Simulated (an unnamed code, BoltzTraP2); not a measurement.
# KCuCl2 (invented, CuAu-ordered zincblende type): band edges, effective masses and transport, part 2 of 4

Aim: where do the bands of KCuCl2 (invented, CuAu-ordered zincblende type) have their extrema, how heavy are electrons and holes, and what Seebeck coefficient follows?

unnamed code; DFT PBEsol, scalar-relativistic, plane waves, PAW.

So far, gap on the ground-state mesh (eV): step 2 (a first look on a coarse mesh) 1.16; step 3 (relaxing cell and atoms) 1.32. The relaxed cell has a = 4.215, c = 6.147 Å (conventional setting).

## 4. Relaxing the structure

Band edges move by tens of meV for each per cent of volume, so cell and ions are relaxed before anything is read from the bands.

The input, input.yaml:

```yaml
crystal:
  lattice:
    - [4.215008522, 0.0, 0.0]
    - [0.0, 4.215008522, 0.0]
    - [0.0, 0.0, 6.1473774399]
  atoms:
    - { symbol: K, position: [0.0, 0.0, 0.0] }
    - { symbol: Cu, position: [0.5, 0.5, 0.5] }
    - { symbol: Cl, position: [0.0, 0.5, 0.3342290834] }
    - { symbol: Cl, position: [0.5, 0.0, 0.6657709166] }
kpoints:
  mp_grid: { grid: [6, 6, 6] }
hamiltonian:
  xc: pbesol
scf:
  occupations: { method: gaussian, width: 0.02 }
output:
  forces: true
  stress: true
  eigenvalues: true
  write_density: true
  write_potential: true
  elf: true
  volumetric_format: npy
relax:
  adjacent_minimum: "off"
  f_tol: 0.005
  max_steps: 80
  cell: { stress_tol: 0.05 }
```

On the command line:

```bash
dft run input.yaml --threads 2 --pin off --max-ram 5120MiB --backend cpu --events-out ev --progress --plain --runs-dir out
```

Numbers of over 12 decimals in the logs are rounded to 6 here.

Output:

```text
[...]
Crystal: 4 atoms, lattice volume = 109.216 Å³
Basis set: ecut = 420 eV, 2137 PW (Γ), exchange–correlation on 60×60×90 points (8 copies of the dense FFT grid, shifted against one another)
Bands: 26, of which v1, the nominal top of the filled ones, is band 21 counted from 1 (20 counted from 0)
Symmetry: 8 space group operations
[...]
k-points: 40 of 216 (time reversal used)
[...]
SCF iter   1: F=—  HF=-10230.646151 eV  |F-HF|=—  |Δ(HF+E_count)|=         —  Δρ=6.13e-3  dr2=3.57e-2  ethr=1.77e-3  ⟨swp⟩=8.3  Hψ=5401  notcnv=0
[...]
SCF iter   7: F=-10230.635385 eV  HF=-10230.635385 eV  |F-HF|=1.17e-7  |Δ(HF+E_count)|=   2.06e-6  Δρ=6.59e-6  dr2=6.75e-8  ethr=2.38e-10  ⟨swp⟩=10.9  Hψ=7825  notcnv=0
SCF 1 converged in 7 iterations: F = -10230.635385 eV  dr2 = 6.75e-8
[...]
relax step   1: F+E_penalty+E_count = -10230.63538470 eV  Δ(F+E_penalty+E_count) = +0.000e0 eV  max|allowed force component| = 5.012e-3 eV/Å  Δτ_max = 0.0000 Å  P = -0.079 GPa  Ω = 109.216 Å³  (7 SCF iters, dr2 threshold 1.00e-7 eV, accepted)
Crystal: 4 atoms, lattice volume = 109.068 Å³
[...]
SCF iter   5: F=-10230.635642 eV  HF=-10230.635642 eV  |F-HF|=2.11e-8  |Δ(HF+E_count)|=   1.50e-7  Δρ=4.60e-6  dr2=2.04e-8  ethr=9.65e-11  ⟨swp⟩=6.1  Hψ=6825  notcnv=0
SCF 2 converged in 5 iterations: F = -10230.635642 eV  dr2 = 2.04e-8
relax step   2: F+E_penalty+E_count = -10230.63564184 eV  Δ(F+E_penalty+E_count) = -2.571e-4 eV  max|allowed force component| = 1.452e-3 eV/Å  Δτ_max = 0.0025 Å  P = -0.046 GPa  Ω = 109.068 Å³  energy of the carried Pulay correction = +1.665e-5 eV  (5 SCF iters, dr2 threshold 4.05e-8 eV, accepted)
Crystal: 4 atoms, lattice volume = 108.552 Å³
Basis set: ecut = 420 eV, 2109 PW (Γ), exchange–correlation on 60×60×90 points (8 copies of the dense FFT grid, shifted against one another)
[...]
SCF iter   7: F=-10230.636383 eV  HF=-10230.636383 eV  |F-HF|=4.11e-9  |Δ(HF+E_count)|=   7.41e-8  Δρ=1.29e-6  dr2=3.75e-9  ethr=5.16e-11  ⟨swp⟩=9.5  Hψ=6995  notcnv=0
SCF 3 converged in 7 iterations: F = -10230.636383 eV  dr2 = 3.75e-9
relax step   3: F+E_penalty+E_count = -10230.63638276 eV  Δ(F+E_penalty+E_count) = -7.409e-4 eV  max|allowed force component| = 8.465e-3 eV/Å  Δτ_max = 0.0115 Å  P = +0.059 GPa  Ω = 108.552 Å³  energy of the carried Pulay correction = +7.487e-5 eV  (7 SCF iters, dr2 threshold 2.17e-8 eV, accepted)
[...]
relax step   4: F+E_penalty+E_count = -10230.63648329 eV  Δ(F+E_penalty+E_count) = -1.005e-4 eV  max|allowed force component| = 5.098e-3 eV/Å  Δτ_max = 0.0016 Å  P = +0.041 GPa  Ω = 108.596 Å³  energy of the carried Pulay correction = +6.994e-5 eV  (5 SCF iters, dr2 threshold 2.92e-8 eV, accepted)
[...]
relax step   5: F+E_penalty+E_count = -10230.63650232 eV  Δ(F+E_penalty+E_count) = -1.903e-5 eV  max|allowed force component| = 1.121e-3 eV/Å  Δτ_max = 0.0004 Å  P = -0.003 GPa  Ω = 108.763 Å³  energy of the carried Pulay correction = +5.108e-5 eV  (6 SCF iters, dr2 threshold 1.00e-8 eV, accepted)
[...]
SCF iter   7: F=-10230.636422 eV  HF=-10230.636422 eV  |F-HF|=3.29e-10  |Δ(HF+E_count)|=   5.37e-8  Δρ=1.41e-7  dr2=2.08e-11  ethr=1.00e-12  ⟨swp⟩=6.0  Hψ=4814  notcnv=0
SCF 6 converged in 7 iterations: F = -10230.636422 eV  dr2 = 2.08e-11
relax step   6: F+E_penalty+E_count = -10230.63642170 eV  Δ(F+E_penalty+E_count) = +8.062e-5 eV  max|allowed force component| = 1.101e-3 eV/Å  Δτ_max = 0.0000 Å  P = -0.002 GPa  Ω = 108.763 Å³  stress off target by 4.10e-3 GPa  SCF on the basis re-selected at this cell (its energy is not comparable with the rows above)  (7 SCF iters)
[...]
SCF converged after 7 iterations
Free energy (F): -10230.636422 eV
[...]
Internal energy: -10230.636422 eV  (E = F + TS)
E sigma→0 (E₀):  -10230.636422 eV
Fermi energy:    4.988262 eV
[...]
--- Forces (eV/Å), atoms counted from 1 ---
  atom   1  K     -0.00000000     0.00000000    -0.00000000
  atom   2  Cu    -0.00000000     0.00000000    -0.00000000
  atom   3  Cl    -0.00000000     0.00000000     0.00110062
  atom   4  Cl    -0.00000000     0.00000000    -0.00110062
  max |Σ_I F_I| component: 4.07e-16 eV/Å
--- Stress (GPa, compression-positive) ---
       -0.004097       0.000000      -0.000000
        0.000000      -0.004097       0.000000
       -0.000000       0.000000       0.001514
  P = ⅓ Tr σ = -0.0022 GPa (-0.022 kbar)
--- Band table (eV; the first three rows and the last of 40) ---
  k-point 0: bands = [... 17 lower, 3.4490, 4.1985, 4.1985, 4.2974, 5.6476, 7.5952, 9.3662, 9.5663, ... 1 higher]
  k-point 1: bands = [... 17 lower, 3.4421, 4.2044, 4.2044, 4.2610, 5.8779, 7.6740, 9.3211, 9.4975, ... 1 higher]
  k-point 2: bands = [... 17 lower, 3.4296, 4.2089, 4.2161, 4.2161, 6.4452, 7.6766, 9.0010, 9.8018, ... 1 higher]
  k-point 39: bands = [... 17 lower, 3.2123, 3.2123, 3.7375, 3.8695, 8.7772, 8.8722, 8.8722, 10.5838, ... 1 higher]
--- Relaxed structure (5 steps of the walk, 5 accepted, 1 SCFs on fresh bases) ---
[...]
cell:  # Å, volume = 108.7626 Å³
    - [4.174492, 0.0, 0]
    - [0.0, 4.174492, 0.0]
    - [0, 0.0, 6.241260]
  atoms:
    - { symbol: K, position: [0, 0.0, 0] }
    - { symbol: Cu, position: [0.5, 0.5, 0.5] }
    - { symbol: Cl, position: [0, 0.5, 0.331764] }
    - { symbol: Cl, position: [0.5, 0.0, 0.668236] }
```

The job ended after 31 s (2 threads of Intel Xeon Platinum 8488C (Sapphire Rapids), shared host; peak memory 0.49 GiB; 60 s of CPU time).

Relaxation path:

| step | energy less that of the first step (eV) | largest force component (eV/Å) | pressure (GPa) | volume (Å³) |
| --- | --- | --- | --- | --- |
| 1 | 0.0000 | 0.0050 | -0.08 | 109.22 |
| 2 | -0.0003 | 0.0015 | -0.05 | 109.07 |
| 3 | -0.0010 | 0.0085 | 0.06 | 108.55 |
| 4 | -0.0011 | 0.0051 | 0.04 | 108.60 |
| 5 | -0.0011 | 0.0011 | 0.00 | 108.76 |
| 6* | -0.0010 | 0.0011 | 0.00 | 108.76 |

Relaxation steps marked * repeat the geometry before them on a plane-wave basis chosen anew for their cell, so energy and pressure can jump there.

The run keeps the 8 symmetry operations that it works with, so distortions that break them were not tested.

| conventional cell, symmetrised | before | after | change |
| --- | --- | --- | --- |
| a (Å) | 4.215 | 4.174 | -1.0 % |
| b (Å) | 4.215 | 4.174 | -1.0 % |
| c (Å) | 6.147 | 6.241 | +1.5 % |
| volume (Å³/atom) | 27.30 | 27.19 | -0.4 % |

The atoms that moved most (Å, as changes of fractional coordinates times the final cell):

| atom | dx | dy | dz | length |
| --- | --- | --- | --- | --- |
| Cl4 | 0.000 | 0.000 | 0.015 | 0.015 |
| Cl3 | 0.000 | 0.000 | -0.015 | 0.015 |

Final coordinates:

```xyz
4
Lattice="4.1745 0.0000 0.0000 0.0000 4.1745 0.0000 0.0000 0.0000 6.2413" Properties=species:S:1:pos:R:3 pbc="T T T"
K     0.0000    0.0000    0.0000
Cu    2.0872    2.0872    3.1206
Cl    0.0000    2.0872    2.0706
Cl    2.0872    0.0000    4.1706
```

Numbers from this step:

* free energy: -10230.6364 eV
* pressure: -0.002226 GPa
* energy per atom: -2557.6591 eV
* volume per atom: 27.19 Å³
* VBM k: 0, 0.1667, 0
* gap on the ground-state mesh: 1.319 eV
* direct gap on the ground-state mesh: 1.350 eV

ELF in the ac plane at fractional y = 0.000, with atoms of K and Cl within 0.2 Å of it. It is the smooth field of the valence electrons, not physical close to the nuclei.

Values, 20 rows by 14 columns, each cell a mean:
```
0.72 0.82 0.85 0.67 0.15 0.04 0.12 0.17 0.07 0.04 0.33 0.75 0.86 0.79
0.86 0.86 0.74 0.38 0.07 0.15 0.43 0.52 0.32 0.11 0.13 0.49 0.82 0.86
0.79 0.69 0.34 0.10 0.21 0.53 0.76 0.79 0.70 0.45 0.11 0.13 0.50 0.73
0.31 0.19 0.08 0.20 0.63 0.82 0.87 0.87 0.86 0.80 0.45 0.14 0.10 0.23
0.03 0.03 0.17 0.55 0.85 0.89 0.86 0.84 0.87 0.88 0.77 0.44 0.07 0.03
0.01 0.07 0.46 0.77 0.89 0.86 0.63 0.49 0.75 0.88 0.86 0.72 0.27 0.04
0.02 0.10 0.54 0.79 0.88 0.84 0.49 0.29 0.67 0.86 0.86 0.75 0.35 0.06
0.01 0.08 0.46 0.73 0.86 0.86 0.72 0.64 0.79 0.87 0.83 0.68 0.28 0.05
0.01 0.04 0.26 0.56 0.78 0.84 0.85 0.84 0.85 0.83 0.71 0.49 0.14 0.02
0.01 0.01 0.09 0.29 0.59 0.73 0.79 0.80 0.78 0.70 0.48 0.23 0.04 0.01
0.01 0.01 0.02 0.06 0.23 0.39 0.51 0.54 0.47 0.35 0.15 0.05 0.01 0.01
0.01 0.01 0.01 0.02 0.06 0.12 0.20 0.21 0.17 0.11 0.04 0.01 0.01 0.01
0.01 0.01 0.01 0.01 0.01 0.03 0.04 0.05 0.04 0.02 0.01 0.01 0.01 0.01
0.01 0.01 0.01 0.01 0.01 0.01 0.01 0.02 0.01 0.01 0.01 0.01 0.01 0.01
0.02 0.01 0.01 0.01 0.01 0.01 0.01 0.01 0.01 0.01 0.01 0.01 0.01 0.01
0.16 0.13 0.07 0.03 0.01 0.00 0.00 0.00 0.00 0.00 0.01 0.03 0.09 0.14
0.64 0.59 0.40 0.20 0.04 0.01 0.00 0.00 0.00 0.01 0.08 0.25 0.49 0.61
0.87 0.86 0.78 0.57 0.17 0.03 0.00 0.00 0.01 0.04 0.32 0.64 0.83 0.86
0.79 0.85 0.87 0.75 0.31 0.05 0.01 0.01 0.01 0.08 0.51 0.79 0.88 0.83
0.59 0.77 0.87 0.78 0.31 0.05 0.02 0.02 0.02 0.07 0.52 0.82 0.86 0.72
```
Columns run along a (4.2 Å), rows up along c (6.2 Å). Atoms in or near the plane, at fractional coordinates: K at (0.00, 0.00), Cl at (0.50, 0.67).

Electrostatic potential energy in the ac plane at fractional y = 0.000, with atoms of K and Cl within 0.2 Å of it. With pseudopotentials it is smooth inside the atoms' cores, unlike the true potential.

Ten even steps from '_' (-46 eV) to '@' (9 eV), each cell a mean:
```
____==##%%@@@@@@@@@@%%**::__
::--**%%@@@@@@@@@@@@%%##++--
**##%%%%@@@@@@@@@@@@@@%%##**
%%%%@@@@@@%%######%%@@@@@@%%
@@@@@@@@%%**::::==**@@@@@@@@
@@@@@@@@##::______--%%@@@@@@
@@@@@@@@**::______--%%@@@@@@
@@@@@@@@##--____..==%%@@@@@@
@@@@@@@@%%##==--++##@@@@@@@@
@@@@@@@@@@@@%%%%%%@@@@@@@@@@
@@@@@@@@@@@@@@@@@@@@@@@@@@@@
@@@@@@@@@@@@@@@@@@@@@@@@@@@@
@@@@@@@@@@@@@@@@@@@@@@@@@@@@
@@@@@@@@@@@@@@@@@@@@@@@@@@@@
@@@@@@@@@@@@@@@@@@@@@@@@@@@@
@@@@@@@@@@@@@@@@@@@@@@@@@@@@
##%%%%@@@@@@@@@@@@@@@@%%%%##
--==##%%@@@@@@@@@@@@%%%%**==
__..==##%%@@@@@@@@@@%%##--..
____--##%%@@@@@@@@@@%%**..__
```
Columns run along a (4.2 Å; values clipped at the 3rd and 97th percentile), rows up along c (6.2 Å). Atoms in or near the plane, at fractional coordinates: K at (0.00, 0.00), Cl at (0.50, 0.67).

Valence density in the ac plane at fractional y = 0.000, with atoms of K and Cl within 0.2 Å of it. It is the smooth field of the valence electrons, not physical close to the nuclei.

Ten even steps from '0' (0.0 e/Å³) to '9' (4.2 e/Å³), each cell a mean:
```
98310000000158
64200000000035
21000000000001
00000112110000
00001234320000
00002332331000
00002420331000
00001333331000
00000133210000
00000011100000
00000000000000
00000000000000
00000000000000
00000000000000
00000000000000
00000000000000
10000000000000
43100000000023
87310000000158
99410000000269
```
Columns run along a (4.2 Å), rows up along c (6.2 Å). Atoms in or near the plane, at fractional coordinates: K at (0.00, 0.00), Cl at (0.50, 0.67).

## 5. Tighter thresholds

The runs that follow take small differences, which need a base closer to rest than an ordinary relaxation gives.

The input, input.yaml:

```yaml
crystal:
  lattice:
    - [4.1744919229, 0.0, 0.0]
    - [0.0, 4.1744919229, 0.0]
    - [0.0, 0.0, 6.2412601665]
  atoms:
    - { symbol: K, position: [0.0, 0.0, 0.0] }
    - { symbol: Cu, position: [0.5, 0.5, 0.5] }
    - { symbol: Cl, position: [0.0, 0.5, 0.3317644229] }
    - { symbol: Cl, position: [0.5, 0.0, 0.6682355771] }
kpoints:
  mp_grid: { grid: [6, 6, 6] }
hamiltonian:
  xc: pbesol
scf:
  occupations: { method: fixed }
output:
  forces: true
  stress: true
  eigenvalues: true
relax:
  adjacent_minimum: "off"
  f_tol: 0.001
  max_steps: 60
  cell: { stress_tol: 0.01 }
```

Output:

```text
[...]
Crystal: 4 atoms, lattice volume = 108.763 Å³
Basis set: ecut = 420 eV, 2125 PW (Γ), exchange–correlation on 60×60×90 points (8 copies of the dense FFT grid, shifted against one another)
Bands: 26, of which v1, the nominal top of the filled ones, is band 21 counted from 1 (20 counted from 0)
Symmetry: 8 space group operations
[...]
k-points: 40 of 216 (time reversal used)
[...]
--- Relaxed structure (2 steps of the walk, 2 accepted, 1 SCFs on fresh bases) ---
[...]
cell:  # Å, volume = 108.7632 Å³
    - [4.174359, 0.0, 0]
    - [0.0, 4.174359, 0.0]
    - [0, 0.0, 6.241693]
  atoms:
    - { symbol: K, position: [0, 0.0, 0] }
    - { symbol: Cu, position: [0.5, 0.5, 0.5] }
    - { symbol: Cl, position: [0, 0.5, 0.331780] }
    - { symbol: Cl, position: [0.5, 0.0, 0.668220] }
[key lines of the parts left out:]
SCF converged after 7 iterations
Free energy (F): -10230.636422 eV
Fermi energy:    4.328763 eV
P = ⅓ Tr σ = -0.0019 GPa (-0.019 kbar)
```

Elapsed: 18 s, on 2 threads; peak memory 0.47 GiB; 35 s of CPU time.

Little changed from the start: no atom moved by 0.005 Å and no cell edge by 0.1 %.

Numbers from this step:

| Quantity | Value |
| --- | --- |
| pressure | -0.001945 GPa |

## 6. Bands over the whole zone

A mesh of 14×14×10 points at fixed density shows where the extrema lie and feeds the interpolation.

The input, input.yaml:

```yaml
crystal:
  lattice:
    - [4.1743593572, 0.0, 0.0]
    - [0.0, 4.1743593572, 0.0]
    - [0.0, 0.0, 6.2416926783]
  atoms:
    - { symbol: K, position: [0.0, 0.0, 0.0] }
    - { symbol: Cu, position: [0.5, 0.5, 0.5] }
    - { symbol: Cl, position: [0.0, 0.5, 0.3317802322] }
    - { symbol: Cl, position: [0.5, 0.0, 0.6682197678] }
kpoints:
  mp_grid: { grid: [6, 6, 6] }
  band_path:
    path:
      - [[0.0, 0.0, 0.0], [0.0, 0.5, 0.0], [0.5, 0.5, 0.0], [0.0, 0.0, 0.0], [0.0, 0.0, 0.5], [0.0, 0.5, 0.5], [0.5, 0.5, 0.5], [0.0, 0.0, 0.5]]
      - [[0.0, 0.5, 0.0], [0.0, 0.5, 0.5]]
      - [[0.5, 0.5, 0.0], [0.5, 0.5, 0.5]]
    npoints: 8
hamiltonian:
  xc: pbesol
scf:
  occupations: { method: gaussian, width: 0.01 }
  n_extra_bands: 10
output:
  eigenvalues: true
  boltztrap: { nscf_kmesh: [14, 14, 10] }
checkpoint:
  read: start.run
  write: ck
  compress: false
  write_wavefunctions: false
  write_every: 100000
```

Output:

```text
Warning: checkpoint.read: basis.xc_grid differs: saved 2, current 1 (points along each axis for each point of the dense box; where the key is left out runs that use forces, runs that use the stress, dielectric runs by a finite field, finite-displacement phonons, runs of phonons.displacement_patterns under a GGA or a meta-GGA, phonons by method: dfpt, dielectric runs by the response, runs on support functions, runs on [...]
[...]
Crystal: 4 atoms, lattice volume = 108.763 Å³
Basis set: ecut = 420 eV, 2125 PW (Γ)
Bands: 31, of which v1, the nominal top of the filled ones, is band 21 counted from 1 (20 counted from 0)
Symmetry: 8 space group operations
[...]
k-points: 40 of 216 (time reversal used)
[...]
SCF iter   3: F=-10230.636456 eV  HF=-10230.636456 eV  |F-HF|=7.77e-10  |Δ(HF+E_count)|=  2.24e-10  Δρ=2.45e-7  dr2=1.20e-10  ethr=2.11e-12  ⟨swp⟩=1.0  Hψ=3065  notcnv=0
SCF 1 converged in 3 iterations: F = -10230.636456 eV  dr2 = 1.20e-10
[...]
NSCF: frozen V_eff on 75 k-points
[...]
SCF converged after 3 iterations
Free energy (F): -10230.636456 eV
[...]
Internal energy: -10230.636456 eV  (E = F + TS)
E sigma→0 (E₀):  -10230.636456 eV
Fermi energy:    4.988349 eV
[...]
--- Band table (eV; the first three rows and the last of 40) ---
  k-point 0: bands = [... 17 lower, 3.4491, 4.1988, 4.1988, 4.2977, 5.6478, 7.5955, 9.3665, 9.5658, ... 6 higher]
  k-point 1: bands = [... 17 lower, 3.4422, 4.2046, 4.2046, 4.2613, 5.8781, 7.6743, 9.3206, 9.4976, ... 6 higher]
  k-point 2: bands = [... 17 lower, 3.4297, 4.2091, 4.2164, 4.2164, 6.4454, 7.6768, 9.0006, 9.8019, ... 6 higher]
  k-point 39: bands = [... 17 lower, 3.2124, 3.2124, 3.7376, 3.8697, 8.7768, 8.8724, 8.8724, 10.5846, ... 6 higher]
```

Run time: 25 s. Hardware: 2 threads; peak memory 0.65 GiB; 50 s of CPU time.

Numbers from this step:

```yaml
free_energy: -10230.6365 eV
```

The electronic bands at the labelled points (eV, zero at the Fermi level of the run; v1 is the highest filled band, c1 the lowest empty one):

| point | v4 | v3 | v2 | v1 | c1 | c2 | c3 | c4 |
| --- | --- | --- | --- | --- | --- | --- | --- | --- |
| Γ | -1.54 | -0.79 | -0.79 | -0.69 | 0.66 | 2.61 | 4.38 | 4.58 |
| halfway | -1.56 | -1.27 | -0.87 | -0.69 | 1.63 | 3.28 | 4.45 | 5.05 |
| X | -1.54 | -1.34 | -1.03 | -0.74 | 2.87 | 3.65 | 3.83 | 5.58 |
| halfway | -1.68 | -1.49 | -1.24 | -0.92 | 3.41 | 3.68 | 4.20 | 4.91 |
| M | -1.77 | -1.77 | -1.17 | -1.14 | 3.31 | 3.70 | 3.70 | 5.97 |
| halfway | -1.54 | -1.41 | -1.18 | -0.79 | 2.42 | 3.98 | 4.41 | 5.38 |
| Γ | -1.54 | -0.79 | -0.79 | -0.69 | 0.66 | 2.61 | 4.38 | 4.58 |
| halfway | -1.55 | -0.78 | -0.78 | -0.76 | 1.15 | 2.73 | 4.13 | 4.65 |
| Z | -1.56 | -0.80 | -0.77 | -0.77 | 2.05 | 2.28 | 4.05 | 4.89 |
| halfway | -1.56 | -1.27 | -0.85 | -0.67 | 2.22 | 3.10 | 4.49 | 5.08 |
| R | -1.54 | -1.32 | -1.02 | -0.72 | 2.31 | 4.24 | 4.55 | 5.18 |
| halfway | -1.68 | -1.49 | -1.20 | -0.97 | 3.37 | 4.20 | 4.40 | 5.00 |
| A | -1.78 | -1.78 | -1.25 | -1.12 | 3.79 | 3.88 | 3.88 | 5.60 |
| halfway | -1.53 | -1.42 | -1.15 | -0.80 | 3.01 | 3.55 | 4.73 | 5.01 |
| Z | -1.56 | -0.80 | -0.77 | -0.77 | 2.05 | 2.28 | 4.05 | 4.89 |
| jump to X | -1.54 | -1.34 | -1.03 | -0.74 | 2.87 | 3.65 | 3.83 | 5.58 |
| halfway | -1.54 | -1.33 | -1.02 | -0.73 | 2.54 | 3.90 | 4.22 | 5.37 |
| R | -1.54 | -1.32 | -1.02 | -0.72 | 2.31 | 4.24 | 4.55 | 5.18 |
| jump to M | -1.77 | -1.77 | -1.17 | -1.14 | 3.31 | 3.70 | 3.70 | 5.97 |
| halfway | -1.77 | -1.77 | -1.20 | -1.14 | 3.53 | 3.79 | 3.79 | 5.79 |
| A | -1.78 | -1.78 | -1.25 | -1.12 | 3.79 | 3.88 | 3.88 | 5.60 |

The path shows an indirect gap of 1.30 eV (valence top between M and Γ, conduction bottom at Γ). The least direct gap is 1.35 eV.

## 7. Search between mesh points

An extremum need not lie on a mesh point. Small steps around each candidate give slope and curvature, and a Newton step moves towards the true extremum.

input.yaml, the sections that differ from step 6:

```yaml
kpoints:
  mp_grid: { grid: [6, 6, 6] }
output:
  eigenvalues: true
  eigenstates:
    kpoints:
      - [0.071428571, 0.071428571, 0.0]
      - [0.104867893, 0.071428571, 0.0]
      - [0.071428571, 0.104867893, 0.0]
      - [0.071428571, 0.071428571, 0.05]
      - [0.095073742, 0.095073742, 0.0]
      - [0.095073742, 0.0477834, 0.0]
      - [0.095073742, 0.071428571, 0.035355339]
      - [0.095073742, 0.071428571, -0.035355339]
      [... 30 more points cut here ...]
# crystal, hamiltonian, scf, checkpoint: as in step 6
```

Output:

```text
[...]
Crystal: 4 atoms, lattice volume = 108.763 Å³
Basis set: ecut = 420 eV, 2125 PW (Γ)
Bands: 31, of which v1, the nominal top of the filled ones, is band 21 counted from 1 (20 counted from 0)
Symmetry: 8 space group operations
[...]
k-points: 40 of 216 (time reversal used)
[...]
SCF iter   3: F=-10230.636456 eV  HF=-10230.636456 eV  |F-HF|=7.77e-10  |Δ(HF+E_count)|=  2.24e-10  Δρ=2.45e-7  dr2=1.20e-10  ethr=2.11e-12  ⟨swp⟩=1.0  Hψ=3065  notcnv=0
SCF 1 converged in 3 iterations: F = -10230.636456 eV  dr2 = 1.20e-10
[...]
SCF converged after 3 iterations
Free energy (F): -10230.636456 eV
[...]
Internal energy: -10230.636456 eV  (E = F + TS)
E sigma→0 (E₀):  -10230.636456 eV
Fermi energy:    4.988349 eV
[...]
--- Band table (eV; the first three rows and the last of 40) ---
  k-point 0: bands = [... 17 lower, 3.4491, 4.1988, 4.1988, 4.2977, 5.6478, 7.5955, 9.3665, 9.5658, ... 6 higher]
  k-point 1: bands = [... 17 lower, 3.4422, 4.2046, 4.2046, 4.2613, 5.8781, 7.6743, 9.3206, 9.4976, ... 6 higher]
  k-point 2: bands = [... 17 lower, 3.4297, 4.2091, 4.2164, 4.2164, 6.4454, 7.6768, 9.0006, 9.8019, ... 6 higher]
  k-point 39: bands = [... 17 lower, 3.2124, 3.2124, 3.7376, 3.8697, 8.7768, 8.8724, 8.8724, 10.5846, ... 6 higher]
```

Wall time 7.3 s (2 threads); peak memory 0.45 GiB.

(Part 2 of 4 ends here.)

[Launcher and loader lines and one remark on files are left out of these logs.]

[Logs are printed without paths, hosts, clocks, repeated set-up lines and the standing remarks that a program may print on its own settings, such as how far it seeks lower states.]

[Hosts, paths, dates, database ids (printed as entryN), source tags and the programs' standing remarks are cut or masked in the printed files.]
